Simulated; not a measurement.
# I(V) of Pt(100) / 4 layers LiH / Pt(100), part 2 of 2

How much leaks through the barrier in Pt(100) / 4 layers LiH / Pt(100)?

unnamed code; plane-wave DFT, PBE+D3(BJ), PAW files; relaxation of a short slab with its lowest layers held; PAW set soft_1 (the session's first sound run).

So far. Step 2 (Relaxation of a short slab): The largest force component on a free atom ends at 0.014 eV/Å, under the tolerance of 0.03, after 8 steps.

### Step 3. Under bias

Bulk layers are now laid under and over the relaxed middle, so that the leads repeat exactly. The density is solved on a 7×7 mesh with one point along the slab's normal, since vacuum closes the cell; the transmission takes a finer 20×20 mesh, because tunnelling weighs small parts of the zone. The current is taken at 300 K, and the energy step of 0.036 eV resolves that Fermi function; the density is filled with the wider smearing of 0.1 eV, which the coarser mesh needs. The outer part of each lead acts as a reservoir.

This step: plane-wave DFT, PBE, PAW files; density and current solved under bias between two reservoirs (Landauer), middle relaxed in a short slab, bulk layers laid on; PAW set soft_1.

System of this step: Pt(100) / 4 layers LiH / Pt(100). The cell holds 33 atoms: 25 Pt, 4 H and 4 Li. Cell: a = 2.773 Å, b = 2.773 Å, c = 68.505 Å, α = 90.0°, β = 90.0°, γ = 90.0°. It derives from LiH and Pt. Regions: left lead, 13 atoms (13 Pt); barrier, 8 atoms (4 H and 4 Li); right lead, 12 atoms (12 Pt). Vacuum lies along c.

input.yaml

```yaml
crystal:
  lattice:
    - [2.7731313745, 0.0, 0.0]
    - [0.0, 2.7731313745, 0.0]
    - [0.0, 0.0, 68.5047184885]
  atoms:
    - { symbol: Pt, position: [0.0, 0.0, 0.1021827424] }
    - { symbol: Pt, position: [0.5, 0.5, 0.130807048] }
    - { symbol: Pt, position: [0.0, 0.0, 0.1594313536] }
    - { symbol: Pt, position: [0.5, 0.5, 0.1880556593] }
    - { symbol: Pt, position: [0.0, 0.0, 0.2166799649] }
    - { symbol: Pt, position: [0.5, 0.5, 0.2453042706] }
    - { symbol: Pt, position: [0.0, 0.0, 0.2739285762] }
    - { symbol: Pt, position: [0.5, 0.5, 0.3025528819] }
    - { symbol: Pt, position: [0.0, 0.0, 0.3311771875] }
    - { symbol: Pt, position: [0.5, 0.5, 0.3598014931] }
    - { symbol: Pt, position: [0.0, 0.0, 0.3884257988] }
    - { symbol: Pt, position: [0.5, 0.5, 0.4173014674] }
    - { symbol: Pt, position: [0.0, 0.0, 0.4472561442] }
    - { symbol: H, position: [0.0, 0.0, 0.471828695] }
    - { symbol: Li, position: [0.5, 0.5, 0.4712640364] }
    - { symbol: H, position: [0.5, 0.5, 0.5000252934] }
    - { symbol: Li, position: [0.0, 0.0, 0.5006623256] }
    - { symbol: H, position: [0.0, 0.0, 0.5288520919] }
    - { symbol: Li, position: [0.5, 0.5, 0.5282162256] }
    - { symbol: H, position: [0.5, 0.5, 0.5570313532] }
    - { symbol: Li, position: [0.0, 0.0, 0.5575916953] }
    - { symbol: Pt, position: [0.5, 0.5, 0.5816071884] }
    - { symbol: Pt, position: [0.0, 0.0, 0.6115742012] }
    - { symbol: Pt, position: [0.5, 0.5, 0.6401985069] }
    - { symbol: Pt, position: [0.0, 0.0, 0.6688228125] }
    - { symbol: Pt, position: [0.5, 0.5, 0.6974471181] }
    - { symbol: Pt, position: [0.0, 0.0, 0.7260714238] }
    - { symbol: Pt, position: [0.5, 0.5, 0.7546957294] }
    - { symbol: Pt, position: [0.0, 0.0, 0.7833200351] }
    - { symbol: Pt, position: [0.5, 0.5, 0.8119443407] }
    - { symbol: Pt, position: [0.0, 0.0, 0.8405686464] }
    - { symbol: Pt, position: [0.5, 0.5, 0.869192952] }
    - { symbol: Pt, position: [0.0, 0.0, 0.8978172576] }
kpoints:
  mp_grid: { grid: [7, 7, 1] }
hamiltonian:
  xc: pbe
  pseudopotentials: { kind: paw, paw: { folder: soft_1 } }
scf:
  occupations: { method: fermi_dirac, width: 0.1 }
  max_iter: 80
output:
  current_voltage:
    leads: [[4, 6], [27, 29]]
    bias: [0.25, 0.5, 1.0]
    kmesh: [20, 20]
    de: 0.036
    electrode_ends: [12, 21]
  write_potential: true
  write_density: true
  volumetric_format: npy
  elf: true
```

Command:

```console
$ dft run input.yaml --threads 4 --pin off --max-ram 15360MiB --backend cpu --events-out ev --progress --plain --runs-dir out
```

Numbers of over 12 decimals in the logs are rounded to 6 here.

What it wrote:

```text
[...]
Crystal: 33 atoms, lattice volume = 526.819 Å³
Basis set: ecut = 420 eV, 10481 PW (Γ)
Bands: 280, of which v1, the nominal top of the filled ones, is band 233 counted from 1 (232 counted from 0)
Symmetry: 8 space group operations
[...]
k-points: 10 of 49
[...]
SCF iter   1: F=—  HF=-314022.865745 eV  |F-HF|=—  |Δ(HF+E_count)|=         —  Δρ=1.02e-1  dr2=2.48e3  ethr=3.10e-3  ⟨swp⟩=7.2  Hψ=11311  notcnv=0  defer=69
[...]
SCF iter  13: F=-314001.782259 eV  HF=-314001.782259 eV  |F-HF|=8.64e-8  |Δ(HF+E_count)|=   1.62e-8  Δρ=2.07e-6  dr2=9.35e-8  ethr=2.15e-11  ⟨swp⟩=13.8  Hψ=11563  notcnv=0
SCF 1 converged in 13 iterations: F = -314001.782259 eV  dr2 = 9.35e-8
[...]
bias +0 V, iteration  1: dr2 2.35e-1 eV, mean Fermi level 16.1748 eV
bias +0 V, iteration  2: dr2 6.54e-3 eV, mean Fermi level 16.1720 eV
bias +0 V, iteration  3: dr2 2.77e-3 eV, mean Fermi level 16.1755 eV
bias +0 V, iteration  4: dr2 2.32e-4 eV, mean Fermi level 16.1752 eV
bias +0 V, iteration  5: dr2 4.17e-5 eV, mean Fermi level 16.1760 eV
bias +0 V, iteration  6: dr2 7.32e-6 eV, mean Fermi level 16.1756 eV
bias +0 V, iteration  7: dr2 2.15e-6 eV, mean Fermi level 16.1758 eV
bias +0 V, iteration  8: dr2 3.05e-7 eV, mean Fermi level 16.1757 eV
bias +0 V, iteration  9: dr2 1.35e-7 eV, mean Fermi level 16.1757 eV
bias +0 V, iteration 10: dr2 1.57e-8 eV, mean Fermi level 16.1757 eV
bias +0.25 V, iteration  1: dr2 6.78e2 eV, mean Fermi level 16.1753 eV
bias +0.25 V, iteration  2: dr2 1.18e2 eV, mean Fermi level 16.1720 eV
bias +0.25 V, iteration  3: dr2 3.30e0 eV, mean Fermi level 16.1725 eV
bias +0.25 V, iteration  4: dr2 1.10e-2 eV, mean Fermi level 16.1724 eV
bias +0.25 V, iteration  5: dr2 2.85e-4 eV, mean Fermi level 16.1723 eV
bias +0.25 V, iteration  6: dr2 4.33e-5 eV, mean Fermi level 16.1722 eV
bias +0.25 V, iteration  7: dr2 1.98e-5 eV, mean Fermi level 16.1722 eV
bias +0.25 V, iteration  8: dr2 1.32e-6 eV, mean Fermi level 16.1722 eV
bias +0.25 V, iteration  9: dr2 9.80e-8 eV, mean Fermi level 16.1722 eV
bias +0.5 V, iteration  1: dr2 3.32e-4 eV, mean Fermi level 16.1689 eV
bias +0.5 V, iteration  2: dr2 1.68e-5 eV, mean Fermi level 16.1681 eV
bias +0.5 V, iteration  3: dr2 1.92e-6 eV, mean Fermi level 16.1682 eV
bias +0.5 V, iteration  4: dr2 6.89e-7 eV, mean Fermi level 16.1681 eV
bias +0.5 V, iteration  5: dr2 6.89e-8 eV, mean Fermi level 16.1681 eV
bias +1 V, iteration  1: dr2 6.43e-4 eV, mean Fermi level 16.1611 eV
bias +1 V, iteration  2: dr2 2.09e-4 eV, mean Fermi level 16.1597 eV
bias +1 V, iteration  3: dr2 1.93e-4 eV, mean Fermi level 16.1599 eV
bias +1 V, iteration  4: dr2 5.42e-6 eV, mean Fermi level 16.1597 eV
bias +1 V, iteration  5: dr2 6.05e-6 eV, mean Fermi level 16.1597 eV
bias +1 V, iteration  6: dr2 1.73e-6 eV, mean Fermi level 16.1597 eV
bias +1 V, iteration  7: dr2 1.62e-6 eV, mean Fermi level 16.1597 eV
bias +1 V, iteration  8: dr2 6.51e-8 eV, mean Fermi level 16.1597 eV
transmission: 357 of 3564 steps passed
transmission: 716 of 3564 steps passed
[...]
transmission: 3564 of 3564 steps passed
WARN: The output density's exchange-correlation potential varies sharply where the density is thin. Do not read a vacuum level from v_tot or v_xc, or from such a field of the output density. On a cell that repeats whose density bears no net charge and no dipole along the vacuum's axis use v_es (v_loc + v_h of the components); under efield.dipole_correction with no amplitude use v_es + v_field, which holds any externa [...]
SCF converged after 13 iterations
Free energy (F): -314001.782259 eV
[...]
Internal energy: -314000.416332 eV  (E = F + TS)
E sigma→0 (E₀):  -314001.099295 eV
Entropy (-TS):   -1.365927 eV (-41.392 meV/atom)
Fermi energy:    16.169698 eV
[...]
--- Band table (eV; the first three rows and the last of 10) ---
  k-point 0: bands = [... 229 lower, 15.5728, 15.6473, 15.7105, 15.8301, 15.8348, 15.8732, 15.9316, 15.9316, ... 43 higher]
  k-point 1: bands = [... 229 lower, 15.3861, 15.4072, 15.4964, 15.5494, 15.5941, 15.6702, 15.6985, 15.8121, ... 43 higher]
  k-point 2: bands = [... 229 lower, 15.5265, 15.6418, 15.6436, 15.7800, 15.8840, 15.8981, 15.9302, 15.9916, ... 43 higher]
  k-point 9: bands = [... 229 lower, 16.5097, 16.5240, 16.7925, 16.7932, 17.0823, 17.1134, 17.2513, 17.8673, ... 43 higher]
--- Current–voltage curve ---
  leads      : [4, 6] from 7.00 to 26.61 and [27, 29] from 41.90 to 61.50 Å, reservoirs outside 19.48 and 49.03
  electrodes : end at 30.64 and 39.84 Å
  density    : 300 bands, filled at a thermal energy of 1.000e-1 eV; current at 300 K
  bias (V)   current (A)   every other point   every other energy   edges, levels   drop (V)   electrons moved   misfit (meV)   iterations
        +0      0.0000e0            0.0000e0             0.0000e0        0.0000e0     +0.000            0.00e0           42.0   10
     +0.25     1.6258e-6           1.6709e-6            1.6256e-6       5.6623e-9     +0.245           2.20e-3           41.9   9
      +0.5     3.2727e-6           3.3195e-6            3.2731e-6       5.0320e-9     +0.491           4.41e-3           41.7   5
        +1     6.6635e-6           6.6642e-6            6.6613e-6       9.5449e-8     +0.981           8.81e-3           41.1   8
  At 0 V the conductance is 6.5133e-6 S, 8.4696e13 S/m².
```

It took 28 min on 4 threads of Arm Neoverse V1, shared host; peak memory 4.1 GiB.

Numbers from this step:

* free energy: -314001.7823 eV
* energy at zero smearing: -314001.0993 eV
* Fermi energy: 16.17 eV
* conductance at 0 V: 8.47e13 S/m²
* conductance at 0 V per cell: 0.08406 G₀
* current at 0.25 V: 1.63e-6 A
* voltage drop at 0.25 V: 0.2454 V
* current at 0.5 V: 3.27e-6 A
* voltage drop at 0.5 V: 0.4908 V
* current at 1 V: 6.66e-6 A
* voltage drop at 1 V: 0.9808 V
* cell area: 7.690 Å²
* I/V at the lowest positive bias, per cell: 0.08393 G₀

Cell area 7.690 Å². The current through one cell, I by bias:

| bias (V) | current through one cell, I (μA) |
| --- | --- |
| 0.000 | 0 |
| 0.250 | 1.63 |
| 0.500 | 3.27 |
| 1.000 | 6.66 |

Curves for up to five of the biases; the window between the two Fermi levels is ±V/2. Table of transmission per spin, zone mean by energy, zero at the mean Fermi level; read off at these points:

| energy (eV) | 0 V | 0.25 V | 0.5 V | 1 V |
| --- | --- | --- | --- | --- |
| -0.792 | - | - | - | 0.0301 |
| -0.720 | - | - | - | 0.0329 |
| -0.648 | - | - | - | 0.0352 |
| -0.612 | - | - | - | 0.0365 |
| -0.540 | - | - | 0.0439 | 0.0392 |
| -0.468 | - | - | 0.0471 | 0.0466 |
| -0.396 | - | 0.0508 | 0.0505 | 0.0498 |
| -0.360 | - | 0.0535 | 0.0494 | 0.0528 |
| -0.288 | 0.0581 | 0.0498 | 0.0524 | 0.0587 |
| -0.216 | 0.0659 | 0.0625 | 0.0629 | 0.0640 |
| -0.144 | 0.0687 | 0.0695 | 0.0684 | 0.0683 |
| -0.108 | 0.0727 | 0.0731 | 0.0684 | 0.0723 |
| -0.036 | 0.0791 | 0.0754 | 0.0799 | 0.0789 |
| 0.000 | 0.0840 | 0.0831 | 0.0839 | 0.0827 |
| 0.036 | 0.0891 | 0.0882 | 0.0890 | 0.0843 |
| 0.108 | 0.0972 | 0.0961 | 0.0959 | 0.0927 |
| 0.144 | 0.102 | 0.0992 | 0.101 | 0.0945 |
| 0.216 | 0.112 | 0.111 | 0.108 | 0.107 |
| 0.288 | 0.122 | 0.121 | 0.119 | 0.116 |
| 0.360 | - | 0.131 | 0.129 | 0.123 |
| 0.396 | - | 0.128 | 0.134 | 0.129 |
| 0.468 | - | - | 0.144 | 0.137 |
| 0.540 | - | - | 0.154 | 0.147 |
| 0.612 | - | - | - | 0.154 |
| 0.648 | - | - | - | 0.162 |
| 0.720 | - | - | - | 0.171 |
| 0.792 | - | - | - | 0.179 |

Table of open channels of the leads at 0 V, zone mean by energy, zero at the Fermi level:

| energy (eV) | channels left | channels right |
| --- | --- | --- |
| -0.288 | 2.32 | 2.34 |
| -0.252 | 2.35 | 2.35 |
| -0.216 | 2.39 | 2.43 |
| -0.180 | 2.44 | 2.44 |
| -0.144 | 2.35 | 2.35 |
| -0.108 | 2.32 | 2.32 |
| -0.072 | 2.26 | 2.26 |
| -0.036 | 2.02 | 2.02 |
| 0.000 | 1.90 | 1.90 |
| 0.036 | 1.81 | 1.81 |
| 0.072 | 1.67 | 1.67 |
| 0.108 | 1.58 | 1.58 |
| 0.144 | 1.49 | 1.49 |
| 0.180 | 1.35 | 1.35 |
| 0.216 | 1.34 | 1.34 |
| 0.252 | 1.31 | 1.31 |
| 0.288 | 1.16 | 1.16 |

Table of Hartree potential energy less that at 0 V, planar mean by z:

| z (Å) | 0.25 V (eV) | 0.5 V (eV) | 1 V (eV) |
| --- | --- | --- | --- |
| 0.0 | -0.00443 | -0.00717 | -0.0134 |
| 2.5 | 0.0528 | 0.107 | 0.214 |
| 5.0 | 0.108 | 0.216 | 0.432 |
| 7.5 | 0.121 | 0.242 | 0.483 |
| 10.0 | 0.121 | 0.242 | 0.483 |
| 12.5 | 0.121 | 0.241 | 0.482 |
| 15.0 | 0.120 | 0.240 | 0.479 |
| 17.5 | 0.118 | 0.236 | 0.471 |
| 20.0 | 0.119 | 0.237 | 0.472 |
| 22.5 | 0.120 | 0.240 | 0.478 |
| 25.0 | 0.120 | 0.239 | 0.477 |
| 27.5 | 0.118 | 0.235 | 0.469 |
| 30.0 | 0.120 | 0.240 | 0.479 |
| 32.5 | 0.106 | 0.212 | 0.426 |
| 35.0 | 0.0120 | 0.0280 | 0.0675 |
| 37.5 | -0.0970 | -0.193 | -0.380 |
| 40.0 | -0.129 | -0.259 | -0.519 |
| 42.5 | -0.126 | -0.253 | -0.507 |
| 45.0 | -0.126 | -0.252 | -0.505 |
| 47.5 | -0.127 | -0.254 | -0.509 |
| 50.0 | -0.127 | -0.254 | -0.509 |
| 52.5 | -0.126 | -0.252 | -0.505 |
| 55.0 | -0.127 | -0.254 | -0.510 |
| 57.5 | -0.128 | -0.257 | -0.515 |
| 60.0 | -0.128 | -0.257 | -0.515 |
| 62.5 | -0.128 | -0.255 | -0.512 |
| 65.0 | -0.0848 | -0.167 | -0.331 |
| 67.5 | -0.0275 | -0.0529 | -0.105 |

Electrostatic potential energy in the ca plane at fractional y = 0.000, with atoms of Pt and H and Li within 0.2 Å of it. With pseudopotentials it is smooth inside the atoms' cores, unlike the true potential.

Values in eV, 5 rows by 16 columns, each cell a mean:
```
 18   3 -46  -2  19   5 -46  -6   6   8  -5  13   8   6  -2  18
 17  15  -3  14  17  15  -3  13  17  15  13  16  17  15  15  17
 16  17  13  17  16  17  13  17  17  17  16  17  17  17  17  16
 17  12 -21   9  17  13 -20   8  16  14   9  16  16  13  11  17
 19   0 -51  -6  19   1 -50 -13  -2   5 -12  11   1   2  -8  18
```
Columns run along c (16.0 Å, from fractional 0.35 to 0.59 of the cell; values clipped at the 3rd and 97th percentile), rows up along a (2.8 Å). Atoms in or near the plane, at fractional coordinates: Pt at (0.39, 0.00), Pt at (0.45, 0.00), H at (0.47, 0.00), Li at (0.50, 0.00), H at (0.53, 0.00), Li at (0.56, 0.00).

ELF in the ca plane at fractional y = 0.000, with atoms of Pt and H and Li within 0.2 Å of it. It is the smooth field of the valence electrons, not physical close to the nuclei.

Ten even steps from '0' (0.31 × 1e-1) to '9' (10.00 × 1e-1), each cell a mean:
```
53499940483079999305710111124555421111355554
43378720010058997200001221123444321112234542
32234210000024653100012222222232222222223322
22211000110001111000122322222222222222222222
22222100000012332000012222222222222222222222
43357520000037886100002222122343222112224432
53489830241069999303300111124555321111245553
53499940696079999318920111135555421111355554
```
Columns run along c (16.0 Å, from fractional 0.45 to 0.69 of the cell), rows up along a (2.8 Å). Atoms in or near the plane, at fractional coordinates: H at (0.47, 0.00), Li at (0.50, 0.00), H at (0.53, 0.00), Li at (0.56, 0.00), Pt at (0.61, 0.00), Pt at (0.67, 0.00).

Valence density in the ca plane at fractional y = 0.000, with atoms of Pt and H and Li within 0.2 Å of it. It is the smooth field of the valence electrons, not physical close to the nuclei.

Ten steps, logarithmic in the rise over the least value, from '0' (0 e/Å³) to '9' (11 e/Å³), each cell a mean:
```
11125899852111248998544420277412343203773111
21223688642211236786432210023101222100331111
22222355322222223454211100000000110000001122
22222233222222222332210000000000000000001222
22222333322222223333211000000000000000001222
22223566532222235665322100001000121000111122
11124799742111247997534310156301343102652111
11125899852111258998645421389512454215984011
```
Columns run along c (16.0 Å, from fractional 0.35 to 0.59 of the cell), rows up along a (2.8 Å). Atoms in or near the plane, at fractional coordinates: Pt at (0.39, 0.00), Pt at (0.45, 0.00), H at (0.47, 0.00), Li at (0.50, 0.00), H at (0.53, 0.00), Li at (0.56, 0.00).

The biased cycles converged, and the potential of a lead differs from one period to the next by at most 42 meV, within some hundredths of an eV as wanted.

By hand: at 1 V the transmission averages 0.0859 per spin between −V/2 and V/2, so I ≈ G0 T V = 7.748×10⁻⁵ S × 0.0859 × 1 V = 6.7e-6 A, against 6.7e-6 A from the program's sum.

### Step 4. Differences of the sweep

This step: plane-wave DFT, PBE, PAW files; density and current solved under bias between two reservoirs (Landauer), differences of the sweep; PAW set soft_1.

The dI/dV by differences by bias:

| bias (V) | dI/dV by differences (G0 a cell) |
| --- | --- |
| 0.125 | 0.0839 |
| 0.375 | 0.0850 |
| 0.750 | 0.0875 |

### Step 5. Summary of results

```
conductance at 0 V        : 8.5e13 S/m²
current density at 0.25 V : 2.11e13 A/m²
current density at 0.5 V  : 4.26e13 A/m²
current density at 1 V    : 8.66e13 A/m²
voltage drop at 1 V       : 0.981 V
```

**Reading.** The junction passes 8.7e13 A/m² at 1 V and has a conductance of 8.5e13 S/m² at 0 V. With 0.084 G0 per surface cell the junction lies between tunnelling and contact. 98.1 % of the bias falls between the cuts in the two leads at 1 V, the rest at the reservoirs. I/V changes by a factor of 1.0 from 0.25 to 1 V: the curve is close to ohmic. On every other k-point the current differs by up to 2.8 % (at 0.25 V), a sign, though no proof, that the mesh serves. A semilocal functional makes the barrier's gap too small, which is expected to leave the current too high. Spin-orbit coupling is left out, which matters for Pt. The LiH is strained by -3.9 % in plane.

[Logs are printed without paths, hosts, clocks, repeated set-up lines and the standing remarks that a program may print on its own settings, such as how far it seeks lower states.]

[Hosts, paths, dates, database ids (printed as entryN), source tags and the programs' standing remarks are cut or masked in the printed files.]
